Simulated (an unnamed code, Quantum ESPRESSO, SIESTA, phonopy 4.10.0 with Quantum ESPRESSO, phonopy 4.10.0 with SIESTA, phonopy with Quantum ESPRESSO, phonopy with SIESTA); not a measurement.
## Li3SCl (Pm-3m): zone-centre modes from displaced atoms

Is this structure of Li3SCl (Pm-3m) stable at the zone centre, and do the programs agree?

Method: DFT PBE, plane waves, GBRV ultrasoft pseudopotentials (first level), in Quantum ESPRESSO 7.5.

Most raw output is cut from this account.

The structure was built from a prototype and need not be the compound's stable phase.

### Step 1. The starting structure

The structure is cubic, space group Pm-3m (No. 221). The conventional cell has a = 5.304 Å, b = 5.304 Å, c = 5.304 Å, α = 90.00°, β = 90.00°, γ = 90.00°. Nearest to Cl lie 12 Li at 3.75 Å. Nearest to S lie 6 Li at 2.65 Å. Li has 2 S at 2.65 Å nearest. Farther neighbours and most contacts between anions are not listed.

### Step 2. A probe with smearing

A cheap run with smearing and empty bands tells whether the crystal has a gap, which sets the smearing width and the k meshes later on.

This step: DFT PBE, scalar-relativistic, plane waves, PAW; PAW set soft_1 (unnamed code).

Input file input.yaml:

```yaml
crystal:
  lattice:
    - [5.304, 0.0, 0.0]
    - [0.0, 5.304, 0.0]
    - [0.0, 0.0, 5.304]
  atoms:
    - { symbol: Cl, position: [0.0, 0.0, 0.0] }
    - { symbol: S, position: [0.5, 0.5, 0.5] }
    - { symbol: Li, position: [0.5, 0.5, 0.0] }
    - { symbol: Li, position: [0.5, 0.0, 0.5] }
    - { symbol: Li, position: [0.0, 0.5, 0.5] }
kpoints:
  mp_grid: { grid: [4, 4, 4] }
hamiltonian:
  xc: pbe
  pseudopotentials: { kind: paw, paw: { folder: soft_1 } }
scf:
  occupations: { method: gaussian, width: 0.1 }
output:
  forces: true
  stress: true
  eigenvalues: true
```

Started as:

```bash
$ dft run input.yaml --threads 4 --pin off --max-ram 9216MiB --backend cpu --events-out ev --progress --plain --runs-dir out
```

Elapsed: 0.52 s, on 4 threads of Arm Neoverse V2, shared host; peak memory 0.36 GiB.

Numbers from this step:

```yaml
pressure: -5.223 GPa
gap_on_the_k_mesh: 2.991 eV
volume_per_atom: 29.84 Å³
```

A gap of 3.0 eV opens on this mesh, so the crystal is taken as an insulator; the start stands at -5.2 GPa.

### Step 3. The level's own cell, Quantum ESPRESSO PBE

A level has its own equilibrium cell, which is sought here; levels that aren't relaxed below take the first one's cell. Plane waves with GBRV ultrasoft potentials: the basis doesn't move with the atoms and converges with the cutoff.

This step: DFT PBE, plane waves, GBRV ultrasoft pseudopotentials (Quantum ESPRESSO 7.5).

Input file relax.py:

```python
import os
import numpy as np
from ase.io import read, write
from ase.calculators.espresso import Espresso, EspressoProfile
from ase.constraints import FixSymmetry
from ase.optimize import BFGS
from ase.filters import FrechetCellFilter

def calculator(label):
    return Espresso(profile=EspressoProfile(command='mpirun -n 4 pw.x -nk 4', pseudo_dir=os.path.abspath('pseudo')), directory=label,
                    pseudopotentials={'Cl': 'Cl.upf', 'S': 'S.upf', 'Li': 'Li.upf'}, kpts=(4, 4, 4),
                    input_data=dict(ecutwfc=61.0, ecutrho=366.0, occupations='smearing', smearing='gaussian', degauss=0.002, conv_thr=1e-10,
                                    mixing_beta=0.7, electron_maxstep=200, tprnfor=True, tstress=True, disk_io='none'))

atoms = read('POSCAR')
atoms.set_constraint(FixSymmetry(atoms, symprec=1e-3))
atoms.calc = calculator('relax')
opt = BFGS(FrechetCellFilter(atoms), trajectory='relax.traj')
if not opt.run(fmax=0.002, steps=80):
    raise RuntimeError('relaxation not converged')
print('cell', atoms.cell.cellpar().round(4), 'volume per atom', round(atoms.get_volume() / len(atoms), 4))
```

Input file POSCAR:

```
Cl S  Li
 1.0000000000000000
     5.3040000000000003    0.0000000000000000    0.0000000000000000
     0.0000000000000000    5.3040000000000003    0.0000000000000000
     0.0000000000000000    0.0000000000000000    5.3040000000000003
 Cl  S   Li 
   1   1   3
Direct
  0.0000000000000000  0.0000000000000000  0.0000000000000000
  0.5000000000000000  0.5000000000000000  0.5000000000000000
  0.5000000000000000  0.5000000000000000  0.0000000000000000
  0.5000000000000000  0.0000000000000000  0.5000000000000000
  0.0000000000000000  0.5000000000000000  0.5000000000000000
```

Started as:

```bash
$ python relax.py
```

Step by step:

| step | energy less that of the first step (eV) | volume (Å³) |
| --- | --- | --- |
| 1 | 0.0000 | 149.21 |
| 2 | -0.0403 | 147.98 |
| 3 | -0.5640 | 131.24 |
| 4 | -0.9583 | 116.40 |
| 5 | -1.1832 | 103.24 |
| 6 | -1.2157 | 95.52 |
| 7 | -1.2173 | 96.89 |
| 8 | -1.2173 | 96.80 |

| cell as run | before | after | change |
| --- | --- | --- | --- |
| a (Å) | 5.304 | 4.592 | -13.4 % |
| b (Å) | 5.304 | 4.592 | -13.4 % |
| c (Å) | 5.304 | 4.592 | -13.4 % |
| volume (Å³/atom) | 29.84 | 19.36 | -35.1 % |

The relaxed structure:

```
Cl S Li
1.0
     4.59162    0.00000    0.00000
     0.00000    4.59162    0.00000
     0.00000    0.00000    4.59162
Cl S Li
1 1 3
Direct
  0.00000 0.00000 0.00000
  0.50000 0.50000 0.50000
  0.50000 0.50000 0.00000
  0.50000 0.00000 0.50000
  0.00000 0.50000 0.50000
```

Worked out from the results:

```
volume per atom : 19.36 Å³
```

The cutoff is raised for this step, since the stress converges more slowly than the forces and a low one would shrink the cell.

### Step 4. Forces on displaced atoms, Quantum ESPRESSO PBE (own cell)

At the zone centre all cells move alike, so single atoms of the unit cell are moved, by 0.03 Å along the few directions that symmetry leaves unlike.

Input file forces.py:

```python
import os
import numpy as np
from ase.io import read, write
from ase.calculators.espresso import Espresso, EspressoProfile
from glob import glob

def calculator(label):
    return Espresso(profile=EspressoProfile(command='mpirun -n 4 pw.x -nk 4', pseudo_dir=os.path.abspath('pseudo')), directory=label,
                    pseudopotentials={'Cl': 'Cl.upf', 'S': 'S.upf', 'Li': 'Li.upf'}, kpts=(4, 4, 4),
                    input_data=dict(ecutwfc=45.0, ecutrho=270.0, occupations='smearing', smearing='gaussian', degauss=0.002, conv_thr=1e-10,
                                    mixing_beta=0.7, electron_maxstep=200, tprnfor=True, tstress=False, disk_io='none'))

forces = []
for name in sorted(glob('POSCAR-*')):
    atoms = read(name, format='vasp')
    atoms.calc = calculator(name.replace('POSCAR', 'disp'))
    forces.append(atoms.get_forces())
    print(name, 'energy', round(atoms.get_potential_energy(), 6), 'eV  largest force', round(float(abs(forces[-1]).max()), 5), 'eV/A', flush=True)
np.save('forces.npy', np.array(forces))
```

Input file POSCAR:

```
Cl S  Li
 1.0000000000000000
     4.5916161000000004    0.0000000000000000    0.0000000000000000
     0.0000000000000000    4.5916161000000004    0.0000000000000000
     0.0000000000000000    0.0000000000000000    4.5916161000000004
 Cl  S   Li 
   1   1   3
Direct
  0.0000000000000000  0.0000000000000000  0.0000000000000000
  0.5000000000000000  0.5000000000000000  0.5000000000000000
  0.5000000000000000  0.5000000000000000  0.0000000000000000
  0.5000000000000000  0.0000000000000000  0.5000000000000000
  0.0000000000000000  0.5000000000000000  0.5000000000000000
```

Input file displace.py:

```python
import phonopy
from phonopy.interface.calculator import read_crystal_structure, write_supercells_with_displacements

cell, info = read_crystal_structure('POSCAR', interface_mode='vasp')
ph = phonopy.Phonopy(cell, supercell_matrix=[1, 1, 1], primitive_matrix='P')
ph.generate_displacements(distance=0.03)
write_supercells_with_displacements('vasp', ph.supercell, ph.supercells_with_displacements)
ph.save('phonopy_disp.yaml')
print(len(ph.supercells_with_displacements), 'displaced supercells of', len(ph.supercell), 'atoms')
```

Started as:

```bash
$ python displace.py
$ python forces.py
```

The largest force components lie between 0.036 and 0.22 eV/Å. The forces are taken at 45 Ry, well under the cutoff of the relaxation, so they carry a larger basis error.

### Step 5. From forces to phonons, Quantum ESPRESSO PBE (own cell)

Forces over shifts give the constants, symmetry fills in the rest, and the drift of the forces is removed so that the acoustic modes vanish at Γ.

Input file phonons.py:

```python
import numpy as np
import phonopy

ph = phonopy.load('phonopy_disp.yaml', produce_fc=False, is_nac=False)
f = np.load('forces.npy')
ph.forces = f - f.mean(axis=1, keepdims=True)
ph.produce_force_constants()
ph.symmetrize_force_constants()
ph.run_qpoints([[0, 0, 0]])
print('THz', np.round(ph.qpoints.frequencies[0], 3))
ph.set_irreps([0, 0, 0], degeneracy_tolerance=0.05)
ph.show_irreps()
```

Started as:

```bash
$ python phonons.py
```

Worked out from the results:

```
highest optical zone-centre mode (no LO-TO term) : 560.0 cm⁻¹
lowest optical zone-centre mode                  : -147.4 cm⁻¹
```

No LO-TO term; unit eigenvectors of the mass-weighted matrix. The modes at Γ (shares of kinetic energy by element, %) (negative means imaginary):

| mode | frequency (cm⁻¹) | symmetry | Cl % | S % | Li % |
| --- | --- | --- | --- | --- | --- |
| 1 | -147.4 | T1u | 34 | 0 | 66 |
| 2 | -147.4 | T1u | 34 | 0 | 66 |
| 3 | -147.4 | T1u | 34 | 0 | 66 |
| 4 | -122.2 | T2u | 0 | 0 | 100 |
| 5 | -122.2 | T2u | 0 | 0 | 100 |
| 6 | -122.2 | T2u | 0 | 0 | 100 |
| 7 | 0.0 | T1u | 40 | 36 | 24 |
| 8 | 0.0 | T1u | 40 | 36 | 24 |
| 9 | 0.0 | T1u | 40 | 36 | 24 |
| 10 | 172.8 | T1u | 26 | 48 | 26 |
| 11 | 172.8 | T1u | 26 | 48 | 26 |
| 12 | 172.8 | T1u | 26 | 48 | 26 |
| 13 | 560.0 | T1u | 0 | 15 | 85 |
| 14 | 560.0 | T1u | 0 | 15 | 85 |
| 15 | 560.0 | T1u | 0 | 15 | 85 |

Displacements in mode 3 (-147.4 cm⁻¹), the largest set to 1:
```
Cl1  0.45  0.00  0.00
S2  -0.04  0.00  0.00
Li3 -1.00  0.00  0.00
Li4 -1.00  0.00  0.00
Li5 -0.12  0.00  0.00
```

Displacements in mode 12 (172.8 cm⁻¹), the largest set to 1:
```
Cl1  0.00 -0.70  0.66
S2   0.00  1.00 -0.94
Li3  0.00 -0.95 -0.78
Li4  0.00  0.83  0.89
Li5  0.00 -0.95  0.89
```

The lowest optical mode at Γ is imaginary, 147i cm⁻¹.

### Step 6. Relaxing the cell, SIESTA PBE DZP

A level has its own equilibrium cell, which is sought here; levels that aren't relaxed below take the first one's cell. Strictly confined atomic orbitals (DZP) keep the basis small; forces then carry an error of the basis and a ripple from the real-space grid.

This step: DFT PBE, numerical atomic orbitals (DZP), PseudoDojo norm-conserving pseudopotentials converted to PSML (SIESTA 5.4.2).

Input file relax.py:

```python
import os
import numpy as np
from ase.io import read, write
from ase.units import Rydberg
from ase.calculators.siesta import Siesta
from ase.calculators.siesta.parameters import Species
from ase.constraints import FixSymmetry
from ase.optimize import BFGS
from ase.filters import FrechetCellFilter

def calculator(label):
    return Siesta(label='siesta', directory=label, command='mpirun -n 4 siesta < PREFIX.fdf > PREFIX.out', xc='PBE', basis_set='DZP',
                  energy_shift=0.005 * Rydberg, mesh_cutoff=800 * Rydberg, spin='non-polarized', pseudo_path=os.path.abspath('pseudo'), symlink_pseudos=True,
                  species=[Species(symbol=e, basis_set='DZP', pseudopotential=e + '.psml') for e in ['Cl', 'S', 'Li']],
                  fdf_arguments={'kgrid.MonkhorstPack': ['4 0 0 0.0', '0 4 0 0.0', '0 0 4 0.0'], 'SCF.DM.Tolerance': 1e-6, 'MaxSCFIterations': 200, 'SCF.MustConverge': True,
                                 'ElectronicTemperature': '0.01 eV', 'SCF.Mixer.Weight': 0.2, 'SCF.Mixer.History': 8, 'Diag.ParallelOverK': True, 'PAO.Polarization.NonPerturbative': True,
                                 'Grid.CellSampling': ['0.5 0.5 0.0', '0.5 0.0 0.5', '0.0 0.5 0.5']})

atoms = read('POSCAR')
atoms.set_constraint(FixSymmetry(atoms, symprec=1e-3))
atoms.calc = calculator('relax')
opt = BFGS(FrechetCellFilter(atoms), trajectory='relax.traj')
if not opt.run(fmax=0.002, steps=80):
    raise RuntimeError('relaxation not converged')
print('cell', atoms.cell.cellpar().round(4), 'volume per atom', round(atoms.get_volume() / len(atoms), 4))
```

POSCAR is that of step 4.

Started as:

```bash
$ python relax.py
```

Hardly anything moved in the relaxation; the energy changed by under 0.2 meV an atom.

Numbers from this step:

```
volume per atom : 19.40 Å³
```

Its volume is 0.2 % above that of the first level.

### Step 7. Displaced cells, SIESTA PBE DZP (own cell)

Input file forces.py:

```python
import os
import numpy as np
from ase.io import read, write
from ase.units import Rydberg
from ase.calculators.siesta import Siesta
from ase.calculators.siesta.parameters import Species
from glob import glob

def calculator(label):
    return Siesta(label='siesta', directory=label, command='mpirun -n 4 siesta < PREFIX.fdf > PREFIX.out', xc='PBE', basis_set='DZP',
                  energy_shift=0.005 * Rydberg, mesh_cutoff=800 * Rydberg, spin='non-polarized', pseudo_path=os.path.abspath('pseudo'), symlink_pseudos=True,
                  species=[Species(symbol=e, basis_set='DZP', pseudopotential=e + '.psml') for e in ['Cl', 'S', 'Li']],
                  fdf_arguments={'kgrid.MonkhorstPack': ['4 0 0 0.0', '0 4 0 0.0', '0 0 4 0.0'], 'SCF.DM.Tolerance': 1e-6, 'MaxSCFIterations': 200, 'SCF.MustConverge': True,
                                 'ElectronicTemperature': '0.01 eV', 'SCF.Mixer.Weight': 0.2, 'SCF.Mixer.History': 8, 'Diag.ParallelOverK': True, 'PAO.Polarization.NonPerturbative': True,
                                 'Grid.CellSampling': ['0.5 0.5 0.0', '0.5 0.0 0.5', '0.0 0.5 0.5']})

forces = []
for name in sorted(glob('POSCAR-*')):
    atoms = read(name, format='vasp')
    atoms.calc = calculator(name.replace('POSCAR', 'disp'))
    forces.append(atoms.get_forces())
    print(name, 'energy', round(atoms.get_potential_energy(), 6), 'eV  largest force', round(float(abs(forces[-1]).max()), 5), 'eV/A', flush=True)
np.save('forces.npy', np.array(forces))
```

Input file POSCAR:

```
Cl S  Li
 1.0000000000000000
     4.5944724000000017    0.0000000000000000    0.0000000000000000
     0.0000000000000000    4.5944724000000017    0.0000000000000000
     0.0000000000000000    0.0000000000000000    4.5944724000000017
 Cl  S   Li 
   1   1   3
Direct
  0.0000000000000000  0.0000000000000000  0.0000000000000000
  0.5000000000000000  0.5000000000000000  0.5000000000000000
  0.5000000000000000  0.5000000000000000  0.0000000000000000
  0.5000000000000000  0.0000000000000000  0.5000000000000000
  0.0000000000000000  0.5000000000000000  0.5000000000000000
```

displace.py is that of step 4.

Started as:

```bash
$ python displace.py
$ python forces.py
```

Numbers from this step:

- net force left over, by displaced cell: 1.00e-5, 4.00e-5, 9.00e-5 eV/Å

The largest force components lie between 0.036 and 0.24 eV/Å.

### Step 8. From forces to phonons, SIESTA PBE DZP (own cell)

phonons.py is that of step 5.

Started as:

```bash
$ python phonons.py
```

Worked out from the results:

```yaml
highest_optical_zone_centre_mode_no_lo_to_term: 592.7 cm⁻¹
lowest_optical_zone_centre_mode: -140.1 cm⁻¹
```

No LO-TO term; unit eigenvectors of the mass-weighted matrix. The modes at Γ (shares of kinetic energy by element, %) (negative means imaginary):

| mode | frequency (cm⁻¹) | symmetry | Cl % | S % | Li % |
| --- | --- | --- | --- | --- | --- |
| 1 | -140.1 | T1u | 33 | 0 | 66 |
| 2 | -140.1 | T1u | 33 | 0 | 66 |
| 3 | -140.1 | T1u | 33 | 0 | 66 |
| 4 | -127.1 | T2u | 0 | 0 | 100 |
| 5 | -127.1 | T2u | 0 | 0 | 100 |
| 6 | -127.1 | T2u | 0 | 0 | 100 |
| 7 | 0.0 | T1u | 40 | 36 | 24 |
| 8 | 0.0 | T1u | 40 | 36 | 24 |
| 9 | 0.0 | T1u | 40 | 36 | 24 |
| 10 | 170.4 | T1u | 26 | 48 | 26 |
| 11 | 170.4 | T1u | 26 | 48 | 26 |
| 12 | 170.4 | T1u | 26 | 48 | 26 |
| 13 | 592.7 | T1u | 0 | 15 | 85 |
| 14 | 592.7 | T1u | 0 | 15 | 85 |
| 15 | 592.7 | T1u | 0 | 15 | 85 |

Displacements in mode 1 (-140.1 cm⁻¹), the largest set to 1:
```
Cl1  0.34 -0.03  0.45
S2  -0.03  0.00 -0.04
Li3 -0.77  0.06 -0.11
Li4 -0.77  0.01 -1.00
Li5 -0.08  0.06 -1.00
```

Displacements in mode 4 (-127.1 cm⁻¹), the largest set to 1:
```
Cl1  0.00  0.00  0.00
S2   0.00  0.00  0.00
Li3 -0.13  0.13  0.00
Li4  0.13  0.00 -1.00
Li5  0.00 -0.13  1.00
```

The highest optical mode goes from 560 cm⁻¹ in the first level to 593 cm⁻¹, in a cell 0.2 % larger, far more than the cell should explain.

### Step 9. The two compared: Quantum ESPRESSO PBE GBRV ultrasoft 45 (own cell) and SIESTA PBE DZP (own cell)

Both runs label their modes, so like is set beside like.

The SIESTA run has an energy shift of 0.005 Ry.

Worked out from the results:

```
root-mean-square difference : 16.98 cm⁻¹
largest difference          : 32.72 cm⁻¹
```

Optical modes, paired by symmetry label. Frequencies side by side, by row:

| q (reciprocal lattice) | mode | Quantum ESPRESSO PBE GBRV ultrasoft 45 (own cell) (cm⁻¹) | SIESTA PBE DZP (own cell) (cm⁻¹) |
| --- | --- | --- | --- |
| 0 0 0 | 1 | -147.4 | -140.1 |
| 0 0 0 | 2 | -147.4 | -140.1 |
| 0 0 0 | 3 | -147.4 | -140.1 |
| 0 0 0 | 4 | -122.2 | -127.1 |
| 0 0 0 | 5 | -122.2 | -127.1 |
| 0 0 0 | 6 | -122.2 | -127.1 |
| 0 0 0 | 10 | 172.8 | 170.4 |
| 0 0 0 | 11 | 172.8 | 170.4 |
| 0 0 0 | 12 | 172.8 | 170.4 |
| 0 0 0 | 13 | 560 | 592.7 |
| 0 0 0 | 14 | 560 | 592.7 |
| 0 0 0 | 15 | 560 | 592.7 |

The largest difference on the solved modes is 32.7 cm⁻¹, 5.8 % of the first level's highest frequency, on a mode that goes from 560 to 593 cm⁻¹.

[end of part 1 of 2]

[Host names and launcher messages were left out of these logs when they were recorded.]

[Logs are printed without paths, hosts, clocks, repeated set-up lines and the standing remarks that a program may print on its own settings, such as how far it seeks lower states.]

[Hosts, paths, dates, database ids (printed as entryN), source tags and the programs' standing remarks are cut or masked in the printed files.]
